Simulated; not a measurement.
# λ, α²F and ρ(T) of SrAs2Ru2 (I4/mmm), part 2 of 3

Aim: how strongly do electrons couple to phonons in SrAs2Ru2 (I4/mmm), and what resistivity does that give?

DFT PBEsol, scalar-relativistic, plane waves, PAW.

So far. Step 2 (Relaxing cell and atoms): The largest force is now 0.0026 eV/Å and the largest stress component 0.0061 GPa. Step 3 (Tight relaxation): The largest force is now 1.5e-5 eV/Å and the largest stress component 0.0028 GPa, small enough for phonons. The relaxed cell has a = 4.167, c = 10.950 Å (conventional setting).

## (4) Resistivity: q 3×3×3, k 9×9×9, scattering 16×16×16

Phonons, couplings and the Boltzmann equation in one run.

File input.yaml:

```yaml
crystal:
  lattice:
    - [-2.0835016971, 2.0835016971, 5.4750385192]
    - [2.0835016971, -2.0835016971, 5.4750385192]
    - [2.0835016971, 2.0835016971, -5.4750385192]
  atoms:
    - { symbol: Sr, position: [0.0, 0.0, 0.0] }
    - { symbol: As, position: [0.639284924, 0.639284924, 0.0] }
    - { symbol: As, position: [0.360715076, 0.360715076, 0.0] }
    - { symbol: Ru, position: [0.25, 0.75, 0.5] }
    - { symbol: Ru, position: [0.75, 0.25, 0.5] }
kpoints:
  mp_grid: { grid: [9, 9, 9] }
hamiltonian:
  xc: pbesol
scf:
  occupations: { method: methfessel_paxton, width: 0.2 }
output:
  eigenvalues: true
phonons:
  method: dfpt
  qmesh: [3, 3, 3]
  temperatures: { t_max: 1000, t_step: 50 }
  qpath:
    path:
      - [0.0, 0.0, 0.0]
      - [0.0, 0.0, 0.5]
      - [0.25, 0.25, 0.25]
      - [0.0, 0.5, 0.0]
      - [0.0, 0.0, 0.0]
      - [0.5, 0.5, -0.5]
    npoints: 6
  electrical_resistivity:
    mesh: [16, 16, 16]
    temperatures: [20.0, 50.0, 80.0, 100.0, 150.0, 200.0, 273.0, 300.0, 400.0, 500.0, 600.0, 800.0]
  superconductivity: { mesh: [16, 16, 16] }
```

Run with:

```bash
$ dft run input.yaml --threads 16 --pin off --max-ram 61440MiB --backend cuda --events-out ev --progress --plain --runs-dir out --max-vram 78GiB
```

Numbers of over 12 decimals in the logs are rounded to 6 here.

The program printed:

```text
Warning: phonons: the dynamical matrix that this run interpolates holds no multipole term above the dipole-dipole one, and a site of this crystal is no centre of inversion, so its interpolated transverse optical and acoustic branches and sound speeds can stay off near Gamma, and the density of states and the thermodynamics with them. What a run solves at a wave vector of phonons.qpoints, Gamma apart, where the deck admits one, is free of this, and under fd what a larger phonons.supercell samples
[...]
Crystal: 5 atoms, lattice volume = 95.068 Å³
Basis set: ecut = 420 eV, 1847 PW (Γ), exchange–correlation on 90×90×90 points (8 copies of the dense FFT grid, shifted against one another)
Bands: 44, of which v1, the nominal top of the filled ones, is band 36 counted from 1 (35 counted from 0)
Symmetry: 16 space group operations
k-points: 75 of 729
[...]
SCF iter   1: F=—  HF=-24754.620807 eV  |F-HF|=—  |Δ(HF+E_count)|=         —  Δρ=4.26e-3  dr2=1.50e-2  ethr=1.77e-3  ⟨swp⟩=6.8  Hψ=13387  notcnv=0
[...]
SCF iter   2: F=—  HF=-24754.620560 eV  |F-HF|=—  |Δ(HF+E_count)|=   2.46e-4  S|Δr|=    0.00e0  Δρ=2.44e-3  dr2=5.84e-3  ethr=2.08e-5  ⟨swp⟩=3.1  Hψ=7262  notcnv=0
[...]
SCF iter  12: F=-24754.619110 eV  HF=-24754.619110 eV  |F-HF|=0.00e0  |Δ(HF+E_count)|=  2.18e-11  S|Δr|=    0.00e0  Δρ=4.76e-8  dr2=2.44e-12  ethr=1.00e-12  ⟨swp⟩=11.1  Hψ=17186  notcnv=0
SCF 1 converged in 12 iterations: F = -24754.619110 eV  dr2 = 2.44e-12
[...]
iter 1 solved again at ethr=2.22e-6 eV; its pass at ethr=3.10e-3 eV (dr2=1.59e-3 eV) is discarded
SCF iter   1: F=—  HF=-24754.618993 eV  |F-HF|=—  |Δ(HF+E_count)|=         —  Δρ=3.92e-6  dr2=1.03e-8  ethr=2.22e-6  ⟨swp⟩=3.0  Hψ=21320  notcnv=0
[...]
SCF 2 converged in 10 iterations: F = -24754.619110 eV  dr2 = 3.71e-14
[...]
SCF 3 converged in 12 iterations: F = -24754.619110 eV  dr2 = 2.45e-12
[...]
SCF converged after 12 iterations
[...]
Hall coefficient in a weak field at 50 K (a third of the trace): 7.644e-12 m³/C (as a tensor it moves by 2.7 % between the two finest meshes); by each state's relaxation time: 5.651e-11 m³/C; by a constant relaxation time: 2.905e-12 m³/C
  mean free path at 80 K (of a tensor a third of its trace): 33.9 nm by what each carries, 29.1 by the Fermi surface alone
[...]
the resistivity times a path that all electrons share, by the Fermi surface of the deck's mesh alone (a third of the trace): 2.264e-15 Ω·m²
  not converged in the mesh (λ; λ_tr; the resistivity at 20 K by 16.10 %; the resistivity at 50 K by 6.00 %; the resistivity at 80 K by 5.33 %; the resistivity at 100 K by 5.54 %; the resistivity at 150 K by 6.20 %; the resistivity at 200 K by 6.86 %; the resistivity at 273 K by 7.45 %; the resistivity at 300 K by 7.63 %; the resistivity at 400 K by 7.91 %; the resistivity at 500 K by 7.82 %; the resistivity at 600 K [...]
  vibrations of 27 cells: unjudged by the run; compare a larger repeat
  the changes of the potential over all sites missed a rigid shift's by 0.00 % (the site terms' by 0.08 %)
  at the force constants' own smearing the fine mesh and the k-points of their solves give squared frequencies that differ by 15.3 % of the larger at the most, at (0.3333, 0.3333, -0.3333)
--- Superconductivity: potentials and phonons of a 3×3×3 supercell ---
           mesh         λ    ħω_log (meV)  μ* declared at (meV)
       16×16×16    0.4222          11.502               16.300
          8×8×8    0.3623          12.037               16.629
          4×4×4    0.2650          13.025               17.325
  λ by the species' shares of the modes' patterns: Sr 0.0588, As 0.1519, Ru 0.2115
  with the Fermi level up to 35.3 meV (the hardest mode) off, states and modes as they are: density of states 0.8000 to 0.9566 /eV of one spin and cell, λ 0.4163 to 0.4653
  transition temperature on the deck's mesh (K), isotropic and anisotropic, restricted to the Fermi surface (FSR) and over the full bandwidth (FBW), and the last with the density of states resolved in a narrower window:
        μ*   McMillan   Allen–Dynes      iso. FSR      iso. FBW    aniso. FSR    aniso. FBW  narrow window
      0.08      1.113         1.136         0.980         0.988         1.686         1.707          1.708
      0.10      0.752         0.766         0.641         0.646         1.291         1.305          1.306
      0.12      0.472         0.480         0.393         0.396         0.972         0.982          0.982
      0.13      0.361         0.367         0.299         0.301         0.838         0.846          0.846
      0.14      0.269         0.273         0.222         0.224         0.720         0.727          0.727
      0.16      0.135         0.137         0.113         0.114         0.525         0.530          0.530
      0.20      0.018         0.019    none_found    none_found         0.268         0.270          0.270
  none_found: no transition down to 0.1 K
  isotope coefficients −∂ln Tc/∂ln M under μ* = 0.13, the force constants as they are, of the isotropic transitions restricted to the Fermi surface and over the full bandwidth: Sr 0.026 and 0.026, As 0.075 and 0.076, Ru 0.159 and 0.161
  gaps at the Fermi level over the full bandwidth under μ* = 0.1, 0.326 K: -0.031 to 0.330 meV
[...]
not converged in the mesh (λ, the transition temperature): between neighbouring meshes, the two finest first, λ moves by 14.18 % and 26.85 % and the anisotropic transition temperature over the full bandwidth at μ* = 0.13 by 57.42 % and (not known); converged means that the two finest part by at most 2.00 % and 5.00 %
  vibrations of 27 cells: unjudged by the run; compare a larger repeat
[...]
```

The job ended after 1.7 min (1 × NVIDIA GB200 with 16 threads of Arm Neoverse V2, shared host; peak memory 6.4 GiB).

This step gave:

- zero-point energy: 0.1606 eV/cell
- share of imaginary modes in the plain interpolation between solved wavevectors: 0
- highest frequency, solved or plainly interpolated: 285.6 cm⁻¹
- Debye temperature (second moment): 350 K
- resistivity at 300 K: 41.99 μΩ cm, mean of the axes
- coupling constant λ: 0.4222
- density of states at the Fermi level: 0.8226 states/eV a spin and cell
- log mean phonon energy ħω_log: 11.5 meV
- transport coupling constant λ_tr: 0.4983, 0.4983, 0.3641 (xx, yy, zz)
- Drude plasma energy: 3.174, 3.174, 3.921 eV (xx, yy, zz)
- resistivity times mean free path: 24.99, 24.99, 17.93 × 10⁻¹⁶ Ω m² (xx, yy, zz)
- second-moment phonon energy ħω₂: 16.3 meV

The Eliashberg function α²F has structure finer than the step of the table below, so its rows give means over 1 meV, whole bins alone (the curve runs from 0.138 to 35.2 meV). Peaks (meV: height): α²F 5.7: 0.137, 10.4: 0.320, 13.1: 0.110, 18.9: 0.356, 22.5: 0.134, 31.6: 0.214, 33.3: 0.371; α²F tr 5.7: 0.185, 10.4: 0.340, 13.7: 0.134, 18.9: 0.288, 22.5: 0.147, 31.6: 0.191, 33.3: 0.395.

The Eliashberg function α²F by phonon energy; means over each step:

```csv
phonon energy (meV),α²F,α²F tr
1,9.1e-5,2.6e-5
2,0.00213,0.00128
3,0.00814,0.00765
4,0.0207,0.0230
5,0.0516,0.0634
6,0.109,0.140
7,0.0921,0.108
8,0.115,0.134
9,0.169,0.195
10,0.270,0.286
11,0.130,0.154
12,0.0628,0.0764
13,0.0916,0.0996
14,0.0608,0.0689
15,0.0572,0.0579
16,0.0431,0.0466
17,0.0649,0.0562
18,0.0960,0.0756
19,0.262,0.207
20,0.0893,0.0803
21,0.0703,0.0725
22,0.0945,0.0994
23,0.0466,0.0471
24,0,0
25,0,0
26,6.0e-4,7.2e-4
27,0.0103,0.0139
28,0.0148,0.0182
29,0.0322,0.0286
30,0.0890,0.0843
31,0.179,0.157
32,0.161,0.150
33,0.230,0.231
34,0.136,0.132
```

Resistivity, by row:

```csv
T (K),ρ_xx (μΩ cm),ρ_yy,ρ_zz,"ρ by Ziman's lowest order, mean","ρ by relaxation times, mean",within 2 % of the coarser mesh
20,0.2523,0.2523,0.1805,0.5576,0.2512,no
50,3.973,3.973,2.298,4.673,3.199,no
80,9.502,9.502,5.147,9.874,7.504,no
100,13.34,13.34,7.148,13.46,10.57,no
150,22.83,22.83,12.18,22.39,18.25,no
200,32,32,17.11,31.1,25.72,no
273,44.95,44.95,24.13,43.47,36.29,no
300,49.64,49.64,26.68,47.96,40.13,no
400,66.64,66.64,36.01,64.26,54.05,no
500,83.1,83.1,45.18,80.13,67.62,no
600,99.05,99.05,54.25,95.6,80.89,no
800,129.4,129.4,72.14,125.5,106.6,no
```

By its own test the run is not converged in the mesh. λ = 0.422 and 42.0 μΩ cm at 300 K. The run's own test puts 8 % between its two finest meshes on the component of the resistivity at 300 K that moves most, so it is not converged. By the run's own test λ moves by 14 % between its two finest scattering meshes.

[end of part 2 of 3]

[Logs are printed without paths, hosts, clocks, repeated set-up lines and the standing remarks that a program may print on its own settings, such as how far it seeks lower states.]

[Hosts, paths, dates, database ids (printed as entryN), source tags and the programs' standing remarks are cut or masked in the printed files.]
